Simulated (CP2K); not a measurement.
# NEXAFS of 4-ethynylpyridine from linear-response TDDFT, part 2 of 2

Where do the core excitations of 4-ethynylpyridine lie (C K edge), and which settings decide that?

CP2K 2026.2; core excitations of 4-ethynylpyridine by linear-response TDDFT with core-valence separation.

So far. Step 2 (Relaxing the start structure): The optimisation converged. Bond lengths (Å): C1–C2 1.214, C2–C3 1.425, C3–C4 1.408, C3–C8 1.407, C4–C5 1.394, C5–N6 1.345, N6–C7 1.347, C7–C8 1.395, C–H 1.070 to 1.093.

## (4) GW2X correction, C K edge

Level of this step: core excitations by linear-response TDDFT with core-valence separation, all-electron GAPW, PBEh(45%), GW2X correction of the core level (CP2K).

Changed: GW2X switched on. The orbitals of the earlier run with this functional and basis are copied in, so most of the SCF is skipped.

run.inp reads:

```
&GLOBAL
  PROJECT mol
  RUN_TYPE ENERGY
  PRINT_LEVEL LOW
  PREFERRED_DIAG_LIBRARY SCALAPACK
&END GLOBAL
&FORCE_EVAL
  &DFT
    BASIS_SET_FILE_NAME EMSL_BASIS_SETS
    POTENTIAL_FILE_NAME POTENTIAL
    AUTO_BASIS RI_XAS MEDIUM
    CHARGE 0
    &MGRID
      CUTOFF 300
      REL_CUTOFF 50
      NGRIDS 5
    &END MGRID
    &QS
      METHOD GAPW
    &END QS
    &POISSON
      PERIODIC NONE
      PSOLVER WAVELET
    &END POISSON
    &SCF
      SCF_GUESS RESTART
      EPS_SCF 1.0E-07
      MAX_SCF 60
    &END SCF
    &XC
      &XC_FUNCTIONAL
        &HYB_GGA_XC_PBEH
          _BETA 0.45
        &END HYB_GGA_XC_PBEH
      &END XC_FUNCTIONAL
      &HF
        FRACTION 0.45
        &MEMORY
          MAX_MEMORY 4800
        &END MEMORY
      &END HF
    &END XC
    &XAS_TDP
      &DONOR_STATES
        DEFINE_EXCITED BY_INDEX
        ATOM_LIST 1 2 3 4 5
        STATE_TYPES 1s 1s 1s 1s 1s
        N_SEARCH 8
        LOCALIZE
      &END DONOR_STATES
      TAMM_DANCOFF T
      N_EXCITED 30
      GRID C 150 200
      &KERNEL
        RI_REGION 3
        &XC_FUNCTIONAL
          &HYB_GGA_XC_PBEH
            _BETA 0.45
          &END HYB_GGA_XC_PBEH
        &END XC_FUNCTIONAL
        &EXACT_EXCHANGE
          FRACTION 0.45
        &END EXACT_EXCHANGE
      &END KERNEL
      &GW2X
      &END GW2X
    &END XAS_TDP
    &LOCALIZE
    &END LOCALIZE
  &END DFT
  &SUBSYS
    &CELL
      ABC 15 15 15
      PERIODIC NONE
    &END CELL
    &TOPOLOGY
      &CENTER_COORDINATES
      &END CENTER_COORDINATES
    &END TOPOLOGY
    &COORD
      C     3.138580   -0.245336   -0.024188
      C     1.927796   -0.152643   -0.013704
      C     0.506978   -0.041364   -0.002625
      C    -0.130226    1.193202   -0.228540
      C    -1.523427    1.246586   -0.208925
      N    -2.316556    0.182676    0.012390
      C    -1.697539   -0.993196    0.230811
      C    -0.313052   -1.160499    0.234276
      H     4.205340   -0.326827   -0.034712
      H     0.457653    2.090367   -0.414987
      H    -2.035665    2.196226   -0.380195
      H    -2.349480   -1.850643    0.414160
      H     0.129598   -2.138550    0.416238
    &END COORD
    &KIND C
      BASIS_SET aug-cc-pVDZ
      POTENTIAL ALL
    &END KIND
    &KIND N
      BASIS_SET aug-cc-pVDZ
      POTENTIAL ALL
    &END KIND
    &KIND H
      BASIS_SET aug-cc-pVDZ
      POTENTIAL ALL
    &END KIND
  &END SUBSYS
&END FORCE_EVAL
```

Started as:

```
> OMP_NUM_THREADS=2 cp2k.psmp -i run.inp -o run.out
```

Numbers of over 12 decimals in the logs are rounded to 6 here.

The log of the run:

```text
 [... SCF ...]
 Total energy:                                              -324.100676
 [...]
  # Start of calculations for donor state of type 1s for atom   3 of kind C
    The following localized MO(s) have been associated with the donor state(s)
    based on the overlap with the components of a minimal STO basis:
                                             Spin   MO index     overlap(sum)
                                                1          2          0.97675
    The next best overlap for spin 1 is 0.00000 for MO with index    1
    Mulliken population analysis retricted to the associated MO(s) yields:
                                                  Spin  MO index     charge
                                                     1         2      0.975
    - GW2X correction for donor MO with spin  1 and MO index    2:
                             iteration                convergence (eV)
                                     1                       11.338115
                                     2                        2.203913
                                     3                        0.032014
                                     4                        0.000006
      Final GW2X shift for this donor MO (eV):   5.524713
    Calculations done:
    First singlet XAS excitation energy (eV):                287.128780
    Ionization potentials for XPS (GW2X):                    293.062973
  # Start of calculations for donor state of type 1s for atom   4 of kind C
    The following localized MO(s) have been associated with the donor state(s)
    based on the overlap with the components of a minimal STO basis:
                                             Spin   MO index     overlap(sum)
                                                1          7          0.96943
    The next best overlap for spin 1 is 0.00000 for MO with index    1
    Mulliken population analysis retricted to the associated MO(s) yields:
                                                  Spin  MO index     charge
                                                     1         7      0.967
    - GW2X correction for donor MO with spin  1 and MO index    7:
                             iteration                convergence (eV)
[...]
Final GW2X shift for this donor MO (eV):   5.765156
    Calculations done:
    First singlet XAS excitation energy (eV):                286.944683
    Ionization potentials for XPS (GW2X):                    292.411319
  # Computing the RI 3-center Exchange integrals for batch    2(/   3) of 1 atoms of kind: C
  # Start of calculations for donor state of type 1s for atom   5 of kind C
    The following localized MO(s) have been associated with the donor state(s)
    based on the overlap with the components of a minimal STO basis:
                                             Spin   MO index     overlap(sum)
[...]
The next best overlap for spin 1 is 0.00000 for MO with index    1
    Mulliken population analysis retricted to the associated MO(s) yields:
                                                  Spin  MO index     charge
[...]
- GW2X correction for donor MO with spin  1 and MO index    4:
                             iteration                convergence (eV)
[...]
Final GW2X shift for this donor MO (eV):   5.752965
    Calculations done:
    First singlet XAS excitation energy (eV):                287.436799
    Ionization potentials for XPS (GW2X):                    292.994355
  # Computing the RI 3-center Exchange integrals for batch    3(/   3) of 2 atoms of kind: C
  # Start of calculations for donor state of type 1s for atom   1 of kind C
    The following localized MO(s) have been associated with the donor state(s)
    based on the overlap with the components of a minimal STO basis:
                                             Spin   MO index     overlap(sum)
[...]
The next best overlap for spin 1 is 0.00000 for MO with index    1
    Mulliken population analysis retricted to the associated MO(s) yields:
                                                  Spin  MO index     charge
[...]
- GW2X correction for donor MO with spin  1 and MO index    8:
                             iteration                convergence (eV)
[...]
Final GW2X shift for this donor MO (eV):   5.894276
    Calculations done:
    First singlet XAS excitation energy (eV):                287.217098
    Ionization potentials for XPS (GW2X):                    292.403254
  # Start of calculations for donor state of type 1s for atom   2 of kind C
    The following localized MO(s) have been associated with the donor state(s)
    based on the overlap with the components of a minimal STO basis:
                                             Spin   MO index     overlap(sum)
                                                1          5          0.98312
    The next best overlap for spin 1 is 0.00000 for MO with index    1
    Mulliken population analysis retricted to the associated MO(s) yields:
                                                  Spin  MO index     charge
                                                     1         5      0.982
    - GW2X correction for donor MO with spin  1 and MO index    5:
                             iteration                convergence (eV)
[...]
3                        0.031007
                                     4                        0.000006
      Final GW2X shift for this donor MO (eV):   5.811602
    Calculations done:
    First singlet XAS excitation energy (eV):                287.467188
    Ionization potentials for XPS (GW2X):                    292.461631
  !===========================================================================!
  !     End of TDDFPT driven X-rays absorption spectroscopy calculations      !
  !===========================================================================!
 ENERGY| Total FORCE_EVAL ( QS ) energy [hartree]           -322.385136
```

Wall time 62 s (2 threads of Arm Neoverse V1, shared host); peak memory 3.3 GiB; 1.9 min of CPU time.

The closing ENERGY line (-322.385 Ha) differs from the SCF total energy (-324.101 Ha); it is printed after the GW2X step and isn't used here.

Against PBEh(45%) in aug-cc-pVDZ, the leading lines move by +5.90 eV (C1, to 287.22), +5.81 eV (C2, to 287.47), +5.53 eV (C3, to 287.13), +5.76 eV (C4, to 286.94) and +5.76 eV (C5, to 287.44).

```
atom  GW2X shift (eV)  core ionisation energy (eV)  leading line (eV)  term value (eV)
  C1             5.89                       292.40             287.22             5.18
  C2             5.81                       292.46             287.47             4.99
  C3             5.52                       293.06             287.13             5.93
  C4             5.77                       292.41             286.94             5.47
  C5             5.75                       292.99             287.44             5.55
```

## (5) Another basis, C K edge

Changed: basis from aug-cc-pVDZ to 6-311G**.

run.inp reads:

```
&GLOBAL
  PROJECT mol
  RUN_TYPE ENERGY
  PRINT_LEVEL LOW
  PREFERRED_DIAG_LIBRARY SCALAPACK
&END GLOBAL
&FORCE_EVAL
  &DFT
    BASIS_SET_FILE_NAME EMSL_BASIS_SETS
    POTENTIAL_FILE_NAME POTENTIAL
    AUTO_BASIS RI_XAS MEDIUM
    CHARGE 0
    &MGRID
      CUTOFF 300
      REL_CUTOFF 50
      NGRIDS 5
    &END MGRID
    &QS
      METHOD GAPW
    &END QS
    &POISSON
      PERIODIC NONE
      PSOLVER WAVELET
    &END POISSON
    &SCF
      SCF_GUESS ATOMIC
      EPS_SCF 1.0E-07
      MAX_SCF 60
    &END SCF
    &XC
      &XC_FUNCTIONAL
        &HYB_GGA_XC_PBEH
          _BETA 0.45
        &END HYB_GGA_XC_PBEH
      &END XC_FUNCTIONAL
      &HF
        FRACTION 0.45
        &MEMORY
          MAX_MEMORY 4800
        &END MEMORY
      &END HF
    &END XC
    &XAS_TDP
      &DONOR_STATES
        DEFINE_EXCITED BY_INDEX
        ATOM_LIST 1 2 3 4 5
        STATE_TYPES 1s 1s 1s 1s 1s
        N_SEARCH 8
        LOCALIZE
      &END DONOR_STATES
      TAMM_DANCOFF T
      N_EXCITED 30
      GRID C 150 200
      &KERNEL
        RI_REGION 3
        &XC_FUNCTIONAL
          &HYB_GGA_XC_PBEH
            _BETA 0.45
          &END HYB_GGA_XC_PBEH
        &END XC_FUNCTIONAL
        &EXACT_EXCHANGE
          FRACTION 0.45
        &END EXACT_EXCHANGE
      &END KERNEL
    &END XAS_TDP
    &LOCALIZE
    &END LOCALIZE
  &END DFT
  &SUBSYS
    &CELL
      ABC 15 15 15
      PERIODIC NONE
    &END CELL
    &TOPOLOGY
      &CENTER_COORDINATES
      &END CENTER_COORDINATES
    &END TOPOLOGY
    &COORD
      C     3.138580   -0.245336   -0.024188
      C     1.927796   -0.152643   -0.013704
      C     0.506978   -0.041364   -0.002625
      C    -0.130226    1.193202   -0.228540
      C    -1.523427    1.246586   -0.208925
      N    -2.316556    0.182676    0.012390
      C    -1.697539   -0.993196    0.230811
      C    -0.313052   -1.160499    0.234276
      H     4.205340   -0.326827   -0.034712
      H     0.457653    2.090367   -0.414987
      H    -2.035665    2.196226   -0.380195
      H    -2.349480   -1.850643    0.414160
      H     0.129598   -2.138550    0.416238
    &END COORD
    &KIND C
      BASIS_SET 6-311G**
      POTENTIAL ALL
    &END KIND
    &KIND N
      BASIS_SET 6-311G**
      POTENTIAL ALL
    &END KIND
    &KIND H
      BASIS_SET 6-311G**
      POTENTIAL ALL
    &END KIND
  &END SUBSYS
&END FORCE_EVAL
```

The log of the run:

```text
 [... SCF ...]
 Total energy:                                              -324.130193
 [...]
  # Start of calculations for donor state of type 1s for atom   3 of kind C
    The following localized MO(s) have been associated with the donor state(s)
    based on the overlap with the components of a minimal STO basis:
                                             Spin   MO index     overlap(sum)
                                                1          2          0.99885
[...]
Mulliken population analysis retricted to the associated MO(s) yields:
                                                  Spin  MO index     charge
                                                     1         7      1.001
    Calculations done:
    First singlet XAS excitation energy (eV):                281.326059
  !===========================================================================!
  !     End of TDDFPT driven X-rays absorption spectroscopy calculations      !
  !===========================================================================!
 ENERGY| Total FORCE_EVAL ( QS ) energy [hartree]           -324.130193
```

Elapsed: 92 s, on 2 threads; peak memory 2.1 GiB.

Against PBEh(45%) in aug-cc-pVDZ, the leading lines move by -0.36 eV (C1, to 280.96), -0.33 eV (C2, to 281.33), -0.21 eV (C3, to 281.39), -0.21 eV (C4, to 280.97) and -0.26 eV (C5, to 281.42); the strength of C1's goes from 0.0423 to 0.0447.

```
                              atom  energy (eV)  states  strength, one atom
            C1 (bonded to C and H)       280.96       1              0.0447
                                         281.87       1              0.0516
                                         284.83       1              0.0139
                                         285.58       1              0.0073
                C2 (bonded to 2 C)       281.33       1              0.0274
                                         281.90       1              0.0550
                                         284.50       1              0.0339
                                         286.73       1              0.0056
                C3 (bonded to 3 C)       281.39       1              0.0491
                                         286.67       1              0.0116
                                         286.76       1              0.0114
                                         288.30       1              0.0034
 C4 (bonded to 2 C and H), 2 alike       280.97       1              0.0498
                                         282.61       1              0.0033
                                         285.03       1              0.0235
                                         285.58       1              0.0048
C5 (bonded to C, N and H), 2 alike       281.42       1              0.0560
                                         283.14       1              0.0025
                                         285.75       1              0.0234
                                         286.95       1              0.0027
```

## (6) The C K edge level by level

```
           level  exact exchange (%)  C1 (eV)  C2 (eV)  C3 (eV)  C4 (eV)  C5 (eV)
       PBEh(45%)                  45   281.32   281.66   281.60   281.18   281.68
PBEh(45%) + GW2X                  45   287.22   287.47   287.13   286.94   287.44
```

Leading lines.

## (7) Summary of results

| Item | Value |
| --- | --- |
| C 1s ionisation energy, PBEh(45%) + GW2X | C1 292.40, C2 292.46, C3 293.06, C4 292.41 and C5 292.99 eV |
| C K edge, leading lines, PBEh(45%) + GW2X | C1 287.22 eV, C2 287.47 eV, C3 287.13 eV, C4 286.94 eV and C5 287.44 eV |

What this shows: At PBEh(45%) + GW2X the leading lines run from C4 (bonded to 2 C and H) to C2 (bonded to 2 C) over 0.53 eV. Lines are vertical, at one geometry, with no vibrational structure. GW2X ionisation energies and lines can be off by 1 to 2 eV either way, and a good line position may hide errors that cancel. These values hold no scalar relativity, about 0.1 eV for C 1s. Rydberg lines, and the discretised continuum above threshold, depend on the basis and the box.

[Banner, clock and machine lines of the logs are left out without a mark of their own.]

[Logs are printed without paths, hosts, clocks, repeated set-up lines and the standing remarks that a program may print on its own settings, such as how far it seeks lower states.]

[Hosts, paths, dates, database ids (printed as entryN), source tags and the programs' standing remarks are cut or masked in the printed files.]
